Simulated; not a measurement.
# Stack of 2H-VSe2 under 2H-WSSe, shifted by a third of the diagonal in a perpendicular field, part 4 of 6

What dipole does a perpendicular field induce in the stack of 2H-VSe2 under 2H-WSSe, shifted by a third of the diagonal? A positive field points along +c.

Plane-wave DFT, PBE+U-D3(BJ), built-in PAW.

So far. Step 6 (Atoms held, field 0.2 V/Å): The dipole is 0.123 e·Å, 0.122 e·Å from its value without field.

**8. Single point, field 0.35 V/Å**

The input, input.yaml:

```yaml
crystal:
  lattice:
    - [3.3174929512, 0.0, 0.0]
    - [-1.6587464756, 2.8137900817, 0.0]
    - [0.0, 0.0, 27.6922635251]
  atoms:
    - { symbol: Se, position: [0.333197751, 0.6663955021, 0.3250005184], spin: -0.17 }
    - { symbol: V, position: [0.0023969793, 0.0047939586, 0.387519452], spin: 2.05 }
    - { symbol: Se, position: [0.3334271947, 0.6668543894, 0.4492054251], spin: -0.18 }
    - { symbol: Se, position: [0.6662761236, 0.3325522473, 0.5590687245] }
    - { symbol: W, position: [0.3316568428, 0.6633136857, 0.6202731834], spin: -0.01 }
    - { symbol: S, position: [0.6663784418, 0.3327568836, 0.6749994816] }
magnetization:
  spin_polarized: true
kpoints:
  mp_grid: { grid: [18, 18, 1] }
  band_path:
    path: [[0, 0, 0], [0.5, 0, 0], [0.33333333, 0.33333333, 0], [0, 0, 0]]
    npoints: 16
hamiltonian:
  xc: pbe
  dispersion: d3bj
  hubbard: { sites: [{ species: V, l: d, u_eff: 4.0 }] }
scf:
  occupations: { method: fermi_dirac, width: 0.05 }
  convergence: { dr2_threshold: 1.0e-10 }
efield:
  axis: 3
  dipole_correction: true
  ramp_position: 0.9337
  ramp_width: 0.1272
  amplitude: 0.35
output:
  dos: { projected: true, e_range: [-6, 5] }
  bader: true
  write_potential: true
  write_density: true
  volumetric_format: npy
  elf: true
```

Command:

```
> dft run input.yaml --threads 4 --pin off --max-ram 12288MiB --backend cpu --events-out ev --progress --plain --runs-dir out
```

Numbers of over 12 decimals in the logs are rounded to 6 here.

What it wrote:

```text
Se: projections on atomic orbitals take those of the free atom [Ar] 3d10 4s2 4p4, of charge +0.00 (hamiltonian.pseudopotentials.projection_atoms); the dataset's partial waves leave at most 2.3e-6 of an orbital's norm unspanned inside its sphere
V: projections on atomic orbitals take those of the free atom [Ne] 3s2 3p6 3d3 4s2, of charge +0.00 (hamiltonian.pseudopotentials.projection_atoms); the dataset's partial waves leave at most 5.8e-7 of an orbital's norm unspanned inside its sphere
W: projections on atomic orbitals take those of the free atom [Kr 4d10 4f14] 5s2 5p6 5d4 6s2, of charge +0.00 (hamiltonian.pseudopotentials.projection_atoms); the dataset's partial waves leave at most 6.5e-5 of an orbital's norm unspanned inside its sphere
S: projections on atomic orbitals take those of the free atom [Ne] 3s2 3p4, of charge +0.00 (hamiltonian.pseudopotentials.projection_atoms); the dataset's partial waves leave at most 1.6e-7 of an orbital's norm unspanned inside its sphere
Engine: dft, aarch64-unknown-linux-gnu
Pseudopotentials: kind: paw
Pseudopotential: Se, paw, valence charge 16, recommended cutoff 420 eV (normal), Se.paw
Pseudopotential: V, paw, valence charge 13, recommended cutoff 420 eV (normal), V.paw
Pseudopotential: W, paw, valence charge 14, recommended cutoff 420 eV (normal), W.paw
Pseudopotential: S, paw, valence charge 6, recommended cutoff 420 eV (normal), S.paw
Functional definition: PBE
  parameter kappa = 0.804
  parameter beta = 0.066725
  exchange = pbe_x(kappa = kappa, mu = beta*pi^2/3)
  correlation = pbe_c(beta = beta)
Crystal: 6 atoms, lattice volume = 258.500 Å³
Basis set: ecut = 420 eV, 5169 PW (Γ)
Bands: 51, of which v1, the nominal top of the filled ones, is band 41 counted from 1 (40 counted from 0)
Symmetry: 2 space group operations
k-points: 91 of 324 (time reversal used)
Non-local potential: Se, projectors of the file, l = 0: 2, l = 1: 2, l = 2: 3, l = 3: 1
Non-local potential: V, projectors of the file, l = 0: 3, l = 1: 2, l = 2: 3, l = 3: 1
Non-local potential: W, projectors of the file, l = 0: 3, l = 1: 2, l = 2: 2, l = 3: 1
Non-local potential: S, projectors of the file, l = 0: 2, l = 1: 2, l = 2: 2
PAW form: soft (Blöchl's): semilocal exchange-correlation on the pseudo side does not see the compensation charge
PAW one-centre angular grid: Se, 590 points (default); XC on 64 Gauss nodes
PAW one-centre angular grid: V, 590 points (default); XC on 64 Gauss nodes
PAW one-centre angular grid: W, 590 points (default); XC on 64 Gauss nodes
PAW one-centre angular grid: S, 110 points (default); XC on 64 Gauss nodes
Initial density: superposition of atomic densities (neutral atoms: chi_scale 0, normalization atom, screened)
Starting moments: Σ|m| = 2.41 μB on 4 of 6 sites
Initial wavefunctions: pseudopotential atomic-orbital guess
Functional: x = pbe(κ = 0.804, μ = 0.219515), c = pbe(β = 0.066725)
[...]
spin-set hold released at iteration 11 (site moments contracting): the magnetisation degrees of freedom join the quasi-Newton model from the next iteration; the mixer history was flushed
[...]
SCF iter 109: F=—  HF=-30608.872848 eV  |F-HF|=—  |Δ(HF+E_count)|=   7.71e-3  Δρ=4.42e-4 (↑4.42e-4 ↓3.31e-4)  dr2=3.45e-2  dr2_m=5.58e-5  M=1.895 μB ∫|m|=2.996 μB  β_m=1.20  ethr=6.17e-5  p=0.135 e·Å  D=9.46e-2 V/Å  ΔV_dip=-2.62 eV  dr2_dipole=3.17e-2  V_vac-E_F(+/−)=9.16/3.55 eV  ⟨swp⟩=1.3  Hψ=10537  notcnv=0  defer=407  κ⁻¹=4.0e-8(r=7)
SCF iter 110: F=—  HF=-30608.868740 eV  |F-HF|=—  |Δ(HF+E_count)|=   4.11e-3  Δρ=2.98e-4 (↑2.98e-4 ↓2.26e-4)  dr2=1.75e-2  dr2_m=1.68e-5  M=1.895 μB ∫|m|=3.003 μB  β_m=1.20  ethr=4.26e-5  p=0.155 e·Å  D=1.08e-1 V/Å  ΔV_dip=-3.00 eV  dr2_dipole=1.73e-2  V_vac-E_F(+/−)=8.77/3.54 eV  ⟨swp⟩=1.1  Hψ=9335  notcnv=0  defer=407  κ⁻¹=3.4e-9(r=8)
SCF iter 111: F=—  HF=-30608.865361 eV  |F-HF|=—  |Δ(HF+E_count)|=   3.38e-3  Δρ=1.40e-4 (↑1.40e-4 ↓1.07e-4)  dr2=4.44e-3  dr2_m=6.62e-6  M=1.904 μB ∫|m|=2.997 μB  β_m=1.20  ethr=2.16e-5  p=0.188 e·Å  D=1.31e-1 V/Å  ΔV_dip=-3.64 eV  dr2_dipole=4.22e-3  V_vac-E_F(+/−)=8.13/3.53 eV  ⟨swp⟩=2.1  Hψ=10724  notcnv=0  defer=411  κ⁻¹=1.9e-9(r=8)
SCF iter 112: F=—  HF=-30608.864993 eV  |F-HF|=—  |Δ(HF+E_count)|=   3.68e-4  Δρ=5.45e-5 (↑5.45e-5 ↓5.13e-5)  dr2=1.05e-3  dr2_m=1.85e-7  M=1.909 μB ∫|m|=2.991 μB  β_m=1.20  ethr=5.48e-6  p=0.202 e·Å  D=1.42e-1 V/Å  ΔV_dip=-3.92 eV  dr2_dipole=9.65e-4  V_vac-E_F(+/−)=7.85/3.53 eV  ⟨swp⟩=2.0  Hψ=11089  notcnv=0  defer=406  κ⁻¹=1.5e-6(r=8)
SCF iter 113: F=—  HF=-30608.865071 eV  |F-HF|=—  |Δ(HF+E_count)|=   7.75e-5  Δρ=4.73e-5 (↑4.73e-5 ↓4.24e-5)  dr2=2.35e-5  dr2_m=2.03e-6  M=1.911 μB ∫|m|=2.990 μB  β_m=1.20  ethr=1.30e-6  p=0.214 e·Å  D=1.50e-1 V/Å  ΔV_dip=-4.14 eV  dr2_dipole=4.04e-6  V_vac-E_F(+/−)=7.64/3.53 eV  ⟨swp⟩=2.1  Hψ=11795  notcnv=0  defer=406  κ⁻¹=1.3e-5(r=8)
SCF iter 114: F=—  HF=-30608.865056 eV  |F-HF|=—  |Δ(HF+E_count)|=   1.48e-5  Δρ=4.17e-5 (↑4.17e-5 ↓2.31e-5)  dr2=1.54e-5  dr2_m=1.77e-6  M=1.907 μB ∫|m|=2.996 μB  ethr=2.90e-8  p=0.214 e·Å  D=1.50e-1 V/Å  ΔV_dip=-4.15 eV  dr2_dipole=2.27e-6  V_vac-E_F(+/−)=7.62/3.53 eV  ⟨swp⟩=21.1  Hψ=59425  notcnv=0
Mixer restart at iter 114: flushing history
iteration 114: the SCF's residuals had fallen too slowly under its mixing. It goes on by minimising its free energy, and can end on another state than longer mixing would; under `scf.algorithm: density_mixing` no SCF does so, but by `scf.convergence.dm_fallback`
SCF iter 115: F=—  HF=-30608.865070 eV  |F-HF|=—  |Δ(HF+E_count)|=   1.43e-5  Δρ=3.13e-5 (↑3.13e-5 ↓2.10e-5)  dr2=9.49e-6  dr2_m=3.84e-7  M=1.906 μB ∫|m|=2.998 μB  ethr=1.90e-8  p=0.214 e·Å  D=1.50e-1 V/Å  ΔV_dip=-4.15 eV  dr2_dipole=6.38e-8  V_vac-E_F(+/−)=7.63/3.53 eV  ⟨swp⟩=4.8  Hψ=44704  notcnv=0
SCF iter 116: F=—  HF=-30608.865070 eV  |F-HF|=—  |Δ(HF+E_count)|=   7.57e-8  Δρ=8.23e-6 (↑6.63e-6 ↓8.23e-6)  dr2=1.68e-6  dr2_m=5.05e-8  M=1.905 μB ∫|m|=3.000 μB  ethr=1.17e-8  p=0.214 e·Å  D=1.50e-1 V/Å  ΔV_dip=-4.15 eV  dr2_dipole=1.19e-8  V_vac-E_F(+/−)=7.63/3.53 eV  ⟨swp⟩=2.2  Hψ=23925  notcnv=0
SCF iter 117: F=—  HF=-30608.865070 eV  |F-HF|=—  |Δ(HF+E_count)|=   6.86e-9  Δρ=1.44e-6 (↑1.44e-6 ↓1.35e-6)  dr2=3.52e-8  dr2_m=5.50e-10  M=1.905 μB ∫|m|=3.000 μB  ethr=2.07e-9  p=0.214 e·Å  D=1.50e-1 V/Å  ΔV_dip=-4.15 eV  dr2_dipole=2.21e-10  V_vac-E_F(+/−)=7.63/3.53 eV  ⟨swp⟩=1.9  Hψ=22306  notcnv=0
```

Run time: 19 min. Hardware: 4 threads of Arm Neoverse V1, shared host; peak memory 4.9 GiB.

Residual by cycle:

cycle, log10 residual and a bar from the least value:
```
        1        0.4 ######################
       12       -0.4 ####################
       22       -2.5 ###############
       33       -4.7 ##########
       43       -5.4 ########
       54        3.7 ##############################
       64       -2.4 ###############
       75        0.4 ######################
       85       -4.2 ###########
       96       -8.9 
      106       -0.6 ####################
      117       -7.5 ###
```

The run was cut off at its time limit.

After 117 cycles the residual stands at 3.5e-8.

**9. Response, atoms held**

This step: plane-wave DFT, PBE+U-D3(BJ), built-in PAW; response to a field along the normal, atoms held.

The dipoles give the slope, and the difference of two potentials shows where the field is screened.

Numbers from this step:

| Item | Value |
| --- | --- |
| equivalent conductor thickness p/(ε₀AE) | 11.77 Å |
| distance between the outer atoms | 9.692 Å |

The dipole of the cell by applied field:

```csv
applied field (V/Å),dipole of the cell (e·Å)
0.0000,0.00135
0.1000,0.0621
0.2000,0.123
```

The total moment stays at 1.90 μB for applied field from 0 to 0.2 V/Å.

Local field over the applied field, running mean. From the potentials at 0.1 and 0 V/Å; running mean over 2.5 Å. Local field over applied field against z:

z (Å), local field over applied field and a bar:
```
        5      0.996 ##############################
        6      0.963 #############################
        7      0.790 ########################
        8      0.453 #############
        9      0.122 ###
       10      0.010 
       11      0.009 
       12      0.013 
       13      0.015 
       14      0.020 
       15      0.015 
       16      0.013 
       17      0.017 
       18      0.057 #
       19      0.251 #######
       20      0.600 ##################
       21      0.892 ###########################
       22      0.985 ##############################
       23      0.998 ##############################
```

The induced electron density oscillates, so the rows of the table below give means over windows of 0.5 Å about each position, cut where the curve ends. Its maxima inside the range that stand out by 2 % of the span (Å: e/Å³ per V/Å): 7.93: 0.00355, 10.82: 5.4e-4, 11.39: 1.7e-4, 15.29: 2.2e-4, 16.73: 4.8e-4, 17.60: 0.00118, 18.75: -5.7e-4. Its minima: 10.24: -0.00115, 11.11: -2.1e-4, 13.41: -2.3e-4, 16.30: -4.6e-4, 17.16: -9.3e-4, 18.32: -0.00119, 19.62: -0.00375.

Electrons, planar mean, per unit field. The induced electron density by z; means over each step:

```csv
z (Å),induced electron density (e/Å³ per V/Å)
4.5,5.7e-6
5.0,1.9e-5
5.5,6.0e-5
6.0,1.8e-4
6.5,5.0e-4
7.0,0.00127
7.5,0.00263
8.0,0.00330
8.5,0.00177
9.0,0.00116
9.5,7.9e-4
10.0,-6.4e-4
10.5,-3.6e-4
11.0,9.7e-5
11.5,1.1e-4
12.0,4.1e-5
12.5,8.4e-5
13.0,-9.9e-5
13.5,-2.0e-4
14.0,-2.4e-5
14.5,1.2e-4
15.0,1.5e-4
15.5,1.3e-4
16.0,-2.2e-4
16.5,-7.8e-5
17.0,-2.8e-4
17.5,5.4e-4
18.0,-2.8e-4
18.5,-9.8e-4
19.0,-0.00120
19.5,-0.00334
20.0,-0.00294
20.5,-0.00146
21.0,-5.7e-4
21.5,-2.0e-4
22.0,-6.9e-5
22.5,-2.2e-5
23.0,-7.0e-6
23.5,-2.4e-6
```

By hand: between 0 and 0.1 V/Å the dipole changes by 0.06073 e·Å, a slope of 0.6073 e·Å²/V. A perfect conductor of thickness t has p = ε₀AEt, so t = 180.95 × 0.6073 / 9.335 = 11.77 Å (e/ε₀ = 180.95 V·Å, A in Å²).

The induced dipole is that of a conductor 11.77 Å thick.

(Part 4 of 6 ends here.)

[Logs are printed without paths, hosts, clocks, repeated set-up lines and the standing remarks that a program may print on its own settings, such as how far it seeks lower states.]

[Hosts, paths, dates, database ids (printed as entryN), source tags and the programs' standing remarks are cut or masked in the printed files.]

[Maps of the electrostatic potential energy from the program leave out the sawtooth potential of an applied field or a dipole correction, so their vacuum need not be flat; planar profiles and work functions include it.]
